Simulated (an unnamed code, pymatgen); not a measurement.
**LaCuC₂: calculated diffraction lines**

```cif
data_sample
_cell_length_a 3.82678
_cell_length_b 3.82678
_cell_length_c 7.63665
_cell_angle_alpha 90.0000
_cell_angle_beta 90.0000
_cell_angle_gamma 90.0000
_space_group_name_H-M_alt 'P4/nmm'
_space_group_IT_number 129
loop_
_space_group_symop_operation_xyz
  'x,y,z'
  '-y+1/2,x+1/2,z'
  '-x,-y,z'
  'y+1/2,-x+1/2,z'
  'x+1/2,-y+1/2,-z'
  '-y,-x,-z'
  '-x+1/2,y+1/2,-z'
  'y,x,-z'
  '-x+1/2,-y+1/2,-z'
  'y,-x,-z'
  'x+1/2,y+1/2,-z'
  '-y,x,-z'
  '-x,y,z'
  'y+1/2,x+1/2,z'
  'x,-y,z'
  '-y+1/2,-x+1/2,z'
loop_
_atom_site_label
_atom_site_type_symbol
_atom_site_fract_x
_atom_site_fract_y
_atom_site_fract_z
_atom_site_occupancy
  La1 La 0.500000 0.000000 0.32324 1
  Cu1 Cu 0.500000 0.500000 0.000000 1
  C1 C 0.500000 0.000000 0.65827 1
  C2 C 0.500000 0.000000 0.83743 1
```

A made-up structure: cell and coordinates come from a PBE relaxation of a made-up starting structure.

Give the powder pattern for neutrons of λ = 1 Å, 2θ from 0° to 45° (the 25 strongest lines; no thermal factor).

```tsv
2θ (°)	d (Å)	I	hkl
7.508	7.6367	13.1	001
15.049	3.8183	1.9	002
16.807	3.4213	10.4	101
21.296	2.7059	41.8	110
21.320	2.7029	17.9	102
22.610	2.5506	51.9	111
22.656	2.5455	24.1	003
26.179	2.2078	100.0	112
27.290	2.1195	2.6	103
30.296	1.9134	95.5	200
30.365	1.9092	0.4	004
31.256	1.8560	3.2	201
33.990	1.7106	1.6	202
34.037	1.7084	12.7	104
34.844	1.6700	5.1	211
37.346	1.5617	12.4	212
37.389	1.5600	50.4	114
38.162	1.5295	36.1	203
38.218	1.5273	0.2	005
41.225	1.4203	2.5	213
41.278	1.4185	6.3	105
43.377	1.3530	49.6	220
43.427	1.3515	0.9	204
44.087	1.3322	1.7	221
44.162	1.3301	19.0	115
```

The strongest lines are 112 at 26.18°, 200 at 30.30° and 111 at 22.61°. Calculated with pymatgen: kinematic powder neutron diffraction, constant wavelength, bound coherent scattering lengths of natural elements, Lorentz factor 1/(sin² θ cos θ), nuclear scattering alone.

Intensity goes as |F|² × multiplicity × Lorentz factor, with F = Σ b exp(−B s²) × Σ exp 2πi(hx + ky + lz) over the elements, s = sin θ/λ (b in fm):

| hkl | s (Å⁻¹) | La: b·T × phase sum | Cu: b·T × phase sum | C: b·T × phase sum | abs F | m | L | I |
| --- | --- | --- | --- | --- | --- | --- | --- | --- |
| 112 | 0.226 | 8.24 × (1.21) | 7.72 × (2.00) | 6.65 × (1.72) | 36.9 | 8 | 20.0 | 100.0 |
| 200 | 0.261 | 8.24 × (2.00) | 7.72 × (2.00) | 6.65 × (4.00) | 58.5 | 4 | 15.2 | 95.5 |
| 202 | 0.292 | 8.24 × (-1.21) | 7.72 × (2.00) | 6.65 × (-1.72) | 6.0 | 8 | 12.2 | 1.6 |

For 112, |F| is 63 % of what all atoms in phase would give; for 202 it is 10 %.

Measured cost of the runs behind these results (LaCuC2), all on 4 threads of AMD EPYC 7B13 (Zen 3), shared host:

| program | run | level | atoms | k-mesh | cutoff | wall time |
| --- | --- | --- | --- | --- | --- | --- |
| pymatgen | neutron powder pattern | – | – | – | – | 1.5 s |
| unnamed code | cell relaxation | PBE, spin-polarised | 8 | 7×7×4 | 420 eV | 46 s |

[Logs are printed without paths, hosts, clocks, repeated set-up lines and the standing remarks that a program may print on its own settings, such as how far it seeks lower states.]

[A formula made up here can match a known compound.]
